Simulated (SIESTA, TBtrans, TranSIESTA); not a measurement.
# Transport through 7 atomic layers of GaAs(001), As-terminated, between Pt(100) leads (relaxed at zero bias, lead layers held), part 3 of 4

Which level of theory is enough for the transmission of 7 atomic layers of GaAs(001), As-terminated, between Pt(100) leads (relaxed at zero bias, lead layers held)? The current runs along the third cell vector; the first and last atoms are layers of the leads.

SIESTA 5.4.2, TranSIESTA 5.4.2 and TBtrans 5.4.2; PBE, numerical atomic orbitals (DZP), PseudoDojo norm-conserving files converted to PSML; other levels are named step by step (the session's first sound run).

So far, transmission at the Fermi level: step 5 (transmission at zero bias) 0.280. Also open channels of the lead: step 5 4.12.

## (7) Transmission at zero bias, case periodic cell

This step: PBE, numerical atomic orbitals (DZP), PseudoDojo norm-conserving files converted to PSML; Hamiltonian of the periodic cell between leads' self-energies (TBtrans 5.4.2).

Input file TBT.fdf:

```
TS.Voltage 0 eV
TBT.HS DEV.TSHS
%block TBT.k
  14 0 0 0.0
  0 14 0 0.0
  0 0 1 0.0
%endblock TBT.k
%block TBT.Contour.line
  from -0.62 eV to 0.62 eV
  delta 0.04 eV
  method mid-rule
%endblock TBT.Contour.line
TBT.T.Bulk true
TBT.DOS.Gf true
TBT.T.Eig 0
TBT.Elecs.Eta 0.0001 eV
%include DEV.fdf
```

Started as:

```bash
> OMP_NUM_THREADS=1 mpirun -n 4 tbtrans TBT.fdf > periodic.tbt0.out
```

The log of the run:

```text
[set-up: chosen lines alone; mixer, timer, moment and ruler lines and repeats of a warning are left out throughout]
                           *  WELCOME TO TBtrans  *
reinit: Reading from file TBT.fdf
reinit: System Label: DEV
tbt: Number of transport k-points = 100
tbt: Electronic temperature (reference)             =  300.0000 K
tbt: No applied bias
tbt:           >> Electrodes <<
tbt: >> Left
tbt:   Chemical shift                               =    0.000000 eV
tbt:   Electronic temperature                       =  300.000000 K
[...]
tbt:   Electronic temperature                       =  300.000000 K
tbt:   Electrode self-energy imaginary Eta          =  0.1000E-03 eV
ts:              >> TBtrans contour <<
 Left principal cell is perfect!
 Right principal cell is perfect!
Region (17): [A]-device
  [ 9 -- 25 ]
  [ 1 -- 8 ]
  [ 9 -- 14 ]
  [ 26 -- 33 ]
  [ 19 -- 25 ]
Region (3): [TRI] device region
tbt: [memory] sum of electrode and sparse: 13.830 MB
tbt: Estimated file size of DEV.TBT.nc: 7.377 MB
[...]
Currents (ensure entire Fermi function window):
Left -> Right, V [V] / I [A]:  0.00000     V /  0.00000     A
Left -> Right, V [V] / P [W]:  0.00000     V /  0.00000     W
```

Elapsed: 4.6 min, on 4 MPI ranks of Arm Neoverse V2, shared host; peak memory 0.24 GiB.

One spin. Transmission against energy, zero at the Fermi level:

energy (eV), transmission and a bar from the least value:
```
   -0.600      0.187 
   -0.560      0.206 ####
   -0.480      0.239 ###########
   -0.440      0.259 ###############
   -0.360      0.311 ###########################
   -0.320      0.324 #############################
   -0.240      0.327 ##############################
   -0.200      0.311 ###########################
   -0.160      0.310 ##########################
   -0.080      0.294 #######################
   -0.040      0.269 ##################
    0.000      0.273 ##################
    0.040      0.277 ###################
    0.080      0.283 #####################
    0.160      0.289 ######################
    0.200      0.294 #######################
    0.240      0.287 #####################
    0.320      0.304 #########################
    0.360      0.225 ########
    0.400      0.240 ###########
    0.440      0.227 ########
    0.480      0.215 ######
    0.560      0.217 ######
    0.600      0.246 #############
```

The conductance is 0.276 G0, 0.97 % under that of the case PBE, DZP. Per area that is a resistance of 0.00736 Ω µm², or 6.87 fΩ m² once the contact resistance of the lead's 4.101 channels (thermal mean) is taken off.

## (8) Self-consistent junction, 0 V, case basis SZP, periodic cell

This step: PBE, numerical atomic orbitals (SZP), PseudoDojo norm-conserving files converted to PSML; periodic run of the junction (SIESTA 5.4.2).

Changed here: basis SZP, periodic cell. A smaller basis is cheaper as a rule and a larger one more complete; the conductance shows what that is worth. The electrode was run again at this level first.

Input file DEV.fdf:

```
SystemLabel DEV
NumberOfAtoms 33
NumberOfSpecies 3
%block ChemicalSpeciesLabel
  1 78 Pt
  2 33 As
  3 31 Ga
%endblock ChemicalSpeciesLabel
LatticeConstant 1.0 Ang
%block LatticeVectors
  3.970000 0.000000 0.000000
  0.000000 3.970000 0.000000
  0.000000 0.000000 36.078631
%endblock LatticeVectors
AtomicCoordinatesFormat Ang
%block AtomicCoordinatesAndAtomicSpecies
  0.000000 0.000000 0.992500 1
  1.985000 1.985000 0.992500 1
  1.985000 0.000000 2.977500 1
  0.000000 1.985000 2.977500 1
  0.000000 0.000000 4.962500 1
  1.985000 1.985000 4.962500 1
  1.985000 0.000000 6.947500 1
  0.000000 1.985000 6.947500 1
  0.000000 0.000000 8.945967 1
  1.985000 1.985000 8.888053 1
  1.985000 -0.000000 10.835308 1
  0.000000 1.985000 11.011672 1
  -0.000000 0.000000 12.554043 2
  1.985000 0.000000 14.142475 3
  1.985000 1.985000 15.589880 2
  -0.000000 1.985000 17.046864 3
  -0.000000 0.000000 18.503800 2
  1.985000 -0.000000 19.952448 3
  1.985000 1.985000 21.541101 2
  1.985000 0.000000 23.260081 1
  0.000000 1.985000 23.084943 1
  -0.000000 -0.000000 25.210334 1
  1.985000 1.985000 25.152356 1
  1.985000 -0.000000 27.142456 1
  0.000000 1.985000 27.169477 1
  0.000000 0.000000 29.131131 1
  1.985000 1.985000 29.131131 1
  1.985000 0.000000 31.116131 1
  0.000000 1.985000 31.116131 1
  0.000000 0.000000 33.101131 1
  1.985000 1.985000 33.101131 1
  1.985000 0.000000 35.086131 1
  0.000000 1.985000 35.086131 1
%endblock AtomicCoordinatesAndAtomicSpecies
XC.Functional GGA
XC.Authors PBE
PAO.BasisSize SZP
PAO.EnergyShift 0.01 Ry
PAO.SplitNorm 0.15
Mesh.Cutoff 300 Ry
ElectronicTemperature 300 K
Spin non-polarized
MaxSCFIterations 200
SCF.MustConverge true
SCF.DM.Tolerance 0.0001
SCF.H.Tolerance 0.001 eV
SCF.Mixer.Method Pulay
SCF.Mixer.Weight 0.05
SCF.Mixer.History 10
WriteMullikenPop 1
%block kgrid.MonkhorstPack
  8 0 0 0.0
  0 8 0 0.0
  0 0 2 0.0
%endblock kgrid.MonkhorstPack
%block TS.Elecs
  Left
  Right
%endblock TS.Elecs
%block TS.Elec.Left
  HS ELEC.TSHS
  DM-init bulk
  chemical-potential Left
  semi-inf-direction -A3
  electrode-position 1
  bulk true
  Eta 0.0001 eV
  Out-of-core true
  tbt.Out-of-core false
%endblock TS.Elec.Left
%block TS.Elec.Right
  HS ELEC.TSHS
  DM-init bulk
  chemical-potential Right
  semi-inf-direction +A3
  electrode-position end -1
  bulk true
  Eta 0.0001 eV
  Out-of-core true
  tbt.Out-of-core false
%endblock TS.Elec.Right
%block TS.ChemPots
  Left
  Right
%endblock TS.ChemPots
%block TS.ChemPot.Left
  mu V/2
  contour.eq
    begin
      C-Left
      T-Left
    end
%endblock TS.ChemPot.Left
%block TS.Contour.C-Left
  part circle
  from -120.0 eV + V/2 to -10 kT + V/2
  points 40
  method g-legendre
%endblock TS.Contour.C-Left
%block TS.Contour.T-Left
  part tail
  from prev to inf
  points 10
  method g-fermi
%endblock TS.Contour.T-Left
%block TS.ChemPot.Right
  mu -V/2
  contour.eq
    begin
      C-Right
      T-Right
    end
%endblock TS.ChemPot.Right
%block TS.Contour.C-Right
  part circle
  from -120.0 eV - V/2 to -10 kT - V/2
  points 40
  method g-legendre
%endblock TS.Contour.C-Right
%block TS.Contour.T-Right
  part tail
  from prev to inf
  points 10
  method g-fermi
%endblock TS.Contour.T-Right
TS.Elecs.Neglect.Principal true
TS.Contours.Eq.Pole 2.5 eV
%block TS.Contours.nEq
  neq
%endblock TS.Contours.nEq
%block TS.Contour.nEq.neq
  part line
  from -|V|/2 - 5 kT to |V|/2 + 5 kT
  delta 0.02 eV
  method mid-rule
%endblock TS.Contour.nEq.neq
Diag.ParallelOverK true
SaveElectrostaticPotential true
DM.UseSaveDM true
SolutionMethod diagon
TS.HS.Save true
```

Started as:

```bash
> OMP_NUM_THREADS=1 mpirun -n 4 siesta DEV.fdf > szp.scf0.out
```

The log of the run:

```text
[...]
initatomlists: Number of atoms, orbitals, and projectors:     33   436   958
siesta: k-grid: Number of k-points = 77
Attempting to read DM from file... Failed...
InitMesh: MESH = 48 x 48 x 384 = 884736
[...]
iscf     Eharris(eV)        E_KS(eV)     FreeEng(eV)     dDmax    Ef(eV) dHmax(eV)
[...]
scf:   34  -110139.623612  -110139.623616  -110139.739557  0.000050 -2.560815  0.001540
   scf:   35  -110139.623614  -110139.623615  -110139.739557  0.000016 -2.560822  0.001239
   scf:   36  -110139.623612  -110139.623614  -110139.739557  0.000027 -2.560806  0.001207
   scf:   37  -110139.623609  -110139.623611  -110139.739557  0.000025 -2.560829  0.000617
[...]
SCF Convergence by DM+H criterion
max |DM_out - DM_in|         :     0.0000245201
max |H_out - H_in|      (eV) :     0.0006170723
SCF cycle converged after 37 iterations
siesta:         Total = -110139.623611
siesta:         Fermi =      -2.560829
Job completed
```

It took 4.6 min on 4 MPI ranks; peak memory 1.3 GiB.

Counted from each run's Fermi level, the end layer's on-site energies lie 0.0064 eV from those of the bulk electrode, a small step on average. The largest force on an atom between the electrode layers is 0.33 eV/Å.

## (9) Transmission at zero bias, case basis SZP, periodic cell

This step: PBE, numerical atomic orbitals (SZP), PseudoDojo norm-conserving files converted to PSML; Hamiltonian of the periodic cell between leads' self-energies (TBtrans 5.4.2).

TBT.fdf is that of step 7.

Started as:

```bash
> OMP_NUM_THREADS=1 mpirun -n 4 tbtrans TBT.fdf > szp.tbt0.out
```

The log of the run:

```text
[set-up: chosen lines alone; mixer, timer, moment and ruler lines and repeats of a warning are left out throughout]
                           *  WELCOME TO TBtrans  *
reinit: Reading from file TBT.fdf
reinit: System Label: DEV
tbt: Number of transport k-points = 100
tbt: Electronic temperature (reference)             =  300.0000 K
tbt: No applied bias
tbt:           >> Electrodes <<
tbt: >> Left
tbt:   Chemical shift                               =    0.000000 eV
tbt:   Electronic temperature                       =  300.000000 K
[...]
tbt:   Electronic temperature                       =  300.000000 K
tbt:   Electrode self-energy imaginary Eta          =  0.1000E-03 eV
ts:              >> TBtrans contour <<
 Left principal cell is perfect!
 Right principal cell is perfect!
Region (17): [A]-device
  [ 9 -- 25 ]
  [ 1 -- 8 ]
  [ 9 -- 14 ]
  [ 26 -- 33 ]
  [ 19 -- 25 ]
Region (3): [TRI] device region
tbt: [memory] sum of electrode and sparse: 8.360 MB
tbt: Estimated file size of DEV.TBT.nc: 5.200 MB
[...]
Currents (ensure entire Fermi function window):
Left -> Right, V [V] / I [A]:  0.00000     V /  0.00000     A
Left -> Right, V [V] / P [W]:  0.00000     V /  0.00000     W
```

The job ended after 92 s (4 MPI ranks; peak memory 0.21 GiB).

One spin. Table of transmission by energy, zero at the Fermi level:

```tsv
energy (eV)	transmission
-0.600	0.190
-0.560	0.208
-0.520	0.229
-0.480	0.244
-0.440	0.260
-0.400	0.257
-0.360	0.314
-0.320	0.325
-0.280	0.327
-0.240	0.314
-0.200	0.313
-0.160	0.307
-0.120	0.306
-0.080	0.291
-0.040	0.265
0.000	0.269
0.040	0.272
0.080	0.272
0.120	0.272
0.160	0.283
0.200	0.289
0.240	0.271
0.280	0.279
0.320	0.291
0.360	0.207
0.400	0.229
0.440	0.216
0.480	0.204
0.520	0.217
0.560	0.202
0.600	0.222
```

The conductance is 0.272 G0, 2.6 % under that of the case PBE, DZP. Per area that is a resistance of 0.00749 Ω µm², or 6.99 fΩ m² once the contact resistance of the lead's 4.110 channels (thermal mean) is taken off.

## (10) The junction at zero bias, case functional LDA, periodic cell

This step: LDA, numerical atomic orbitals (DZP), PseudoDojo norm-conserving files converted to PSML; periodic run of the junction (SIESTA 5.4.2).

Changed here: functional LDA, periodic cell. The functional moves the levels of the channel against the Fermi level. The electrode was run again at this level first.

Changes to DEV.fdf since step 8:

```diff
@@ -50,5 +50,5 @@
 %endblock AtomicCoordinatesAndAtomicSpecies
-XC.Functional GGA
-XC.Authors PBE
-PAO.BasisSize SZP
+XC.Functional LDA
+XC.Authors PW92
+PAO.BasisSize DZP
 PAO.EnergyShift 0.01 Ry
```

Started as:

```bash
> OMP_NUM_THREADS=1 mpirun -n 4 siesta DEV.fdf > lda.scf0.out
```

The log of the run:

```text
[...]
initatomlists: Number of atoms, orbitals, and projectors:     33   620   958
siesta: k-grid: Number of k-points = 77
Attempting to read DM from file... Failed...
InitMesh: MESH = 48 x 48 x 384 = 884736
[...]
iscf     Eharris(eV)        E_KS(eV)     FreeEng(eV)     dDmax    Ef(eV) dHmax(eV)
[...]
scf:   32  -110192.383538  -110192.383560  -110192.499218  0.000104 -2.810708  0.002592
   scf:   33  -110192.383535  -110192.383547  -110192.499218  0.000058 -2.810783  0.001722
   scf:   34  -110192.383544  -110192.383546  -110192.499218  0.000015 -2.810804  0.001218
   scf:   35  -110192.383538  -110192.383542  -110192.499218  0.000023 -2.810825  0.000973
[...]
SCF Convergence by DM+H criterion
max |DM_out - DM_in|         :     0.0000232949
max |H_out - H_in|      (eV) :     0.0009733431
SCF cycle converged after 35 iterations
siesta:         Total = -110192.383542
siesta:         Fermi =      -2.810825
Job completed
```

Wall time 10 min (4 MPI ranks); peak memory 1.5 GiB.

Counted from each run's Fermi level, the end layer's on-site energies lie 0.0044 eV from those of the bulk electrode, a small step on average. The largest force on an atom between the electrode layers is 0.38 eV/Å.

## (11) Transmission at zero bias, case functional LDA, periodic cell

This step: LDA, numerical atomic orbitals (DZP), PseudoDojo norm-conserving files converted to PSML; Hamiltonian of the periodic cell between leads' self-energies (TBtrans 5.4.2).

TBT.fdf is that of step 9.

Started as:

```bash
> OMP_NUM_THREADS=1 mpirun -n 4 tbtrans TBT.fdf > lda.tbt0.out
```

The log of the run:

```text
[set-up: chosen lines alone; mixer, timer, moment and ruler lines and repeats of a warning are left out throughout]
                           *  WELCOME TO TBtrans  *
reinit: Reading from file TBT.fdf
reinit: System Label: DEV
tbt: Number of transport k-points = 100
tbt: Electronic temperature (reference)             =  300.0000 K
tbt: No applied bias
tbt:           >> Electrodes <<
tbt: >> Left
tbt:   Chemical shift                               =    0.000000 eV
tbt:   Electronic temperature                       =  300.000000 K
[...]
tbt:   Electronic temperature                       =  300.000000 K
tbt:   Electrode self-energy imaginary Eta          =  0.1000E-03 eV
ts:              >> TBtrans contour <<
 Left principal cell is perfect!
 Right principal cell is perfect!
Region (17): [A]-device
  [ 9 -- 25 ]
  [ 1 -- 8 ]
  [ 9 -- 14 ]
  [ 26 -- 33 ]
  [ 19 -- 25 ]
Region (3): [TRI] device region
tbt: [memory] sum of electrode and sparse: 13.838 MB
tbt: Estimated file size of DEV.TBT.nc: 7.377 MB
[...]
Currents (ensure entire Fermi function window):
Left -> Right, V [V] / I [A]:  0.00000     V /  0.00000     A
Left -> Right, V [V] / P [W]:  0.00000     V /  0.00000     W
```

Elapsed: 4.5 min, on 4 MPI ranks; peak memory 0.24 GiB.

One spin. The transmission by energy, zero at the Fermi level:

energy (eV), transmission and a bar from the least value:
```
   -0.600      0.206 
   -0.560      0.213 #
   -0.520      0.249 #########
   -0.480      0.258 ###########
   -0.440      0.283 ################
   -0.400      0.283 ################
   -0.360      0.342 ############################
   -0.320      0.342 ############################
   -0.280      0.350 ##############################
   -0.240      0.342 ############################
   -0.200      0.345 #############################
   -0.160      0.339 ############################
   -0.120      0.339 ############################
   -0.080      0.331 ##########################
   -0.040      0.303 ####################
    0.000      0.301 ####################
    0.040      0.302 ####################
    0.080      0.310 ######################
    0.120      0.304 ####################
    0.160      0.314 ######################
    0.200      0.325 #########################
    0.240      0.313 ######################
    0.280      0.317 #######################
    0.320      0.321 ########################
    0.360      0.248 #########
    0.400      0.254 ##########
    0.440      0.249 #########
    0.480      0.237 ######
    0.520      0.233 #####
    0.560      0.246 ########
    0.600      0.279 ###############
```

The conductance is 0.305 G0, 9.4 % over that of the case PBE, DZP. Per area that is a resistance of 0.00666 Ω µm², or 6.18 fΩ m² once the contact resistance of the lead's 4.223 channels (thermal mean) is taken off.

## (12) Self-consistent junction, 0 V

This step: PBE, numerical atomic orbitals (DZP), PseudoDojo norm-conserving files converted to PSML; periodic run of the junction (SIESTA 5.4.2).

 The transverse mesh named in this case acts in the transmission step alone.

Changes to DEV.fdf since step 10:

```diff
@@ -50,4 +50,4 @@
 %endblock AtomicCoordinatesAndAtomicSpecies
-XC.Functional LDA
-XC.Authors PW92
+XC.Functional GGA
+XC.Authors PBE
 PAO.BasisSize DZP
```

Started as:

```bash
> OMP_NUM_THREADS=1 mpirun -n 4 siesta DEV.fdf > dense.scf0.out
```

The log of the run:

```text
[...]
initatomlists: Number of atoms, orbitals, and projectors:     33   620   958
siesta: k-grid: Number of k-points = 77
Attempting to read DM from file... Failed...
InitMesh: MESH = 48 x 48 x 384 = 884736
[...]
iscf     Eharris(eV)        E_KS(eV)     FreeEng(eV)     dDmax    Ef(eV) dHmax(eV)
[...]
scf:   35  -110145.712820  -110145.712822  -110145.826452  0.000012 -2.474347  0.001556
   scf:   36  -110145.712820  -110145.712821  -110145.826452  0.000017 -2.474371  0.001696
   scf:   37  -110145.712818  -110145.712819  -110145.826452  0.000008 -2.474387  0.001283
   scf:   38  -110145.712817  -110145.712818  -110145.826452  0.000015 -2.474409  0.000928
[...]
SCF Convergence by DM+H criterion
max |DM_out - DM_in|         :     0.0000149295
max |H_out - H_in|      (eV) :     0.0009282456
SCF cycle converged after 38 iterations
siesta:         Total = -110145.712818
siesta:         Fermi =      -2.474409
Job completed
```

Elapsed: 11 min, on 4 MPI ranks; peak memory 1.5 GiB.

Counted from each run's Fermi level, the end layer's on-site energies lie 0.0043 eV from those of the bulk electrode, a small step on average.

[end of part 3 of 4]

[Logs are printed without paths, hosts, clocks, repeated set-up lines and the standing remarks that a program may print on its own settings, such as how far it seeks lower states.]

[Hosts, paths, dates, database ids (printed as entryN), source tags and the programs' standing remarks are cut or masked in the printed files.]

[The hand estimate by Mott's formula is printed only where it lies within 25 % of the full integral.]
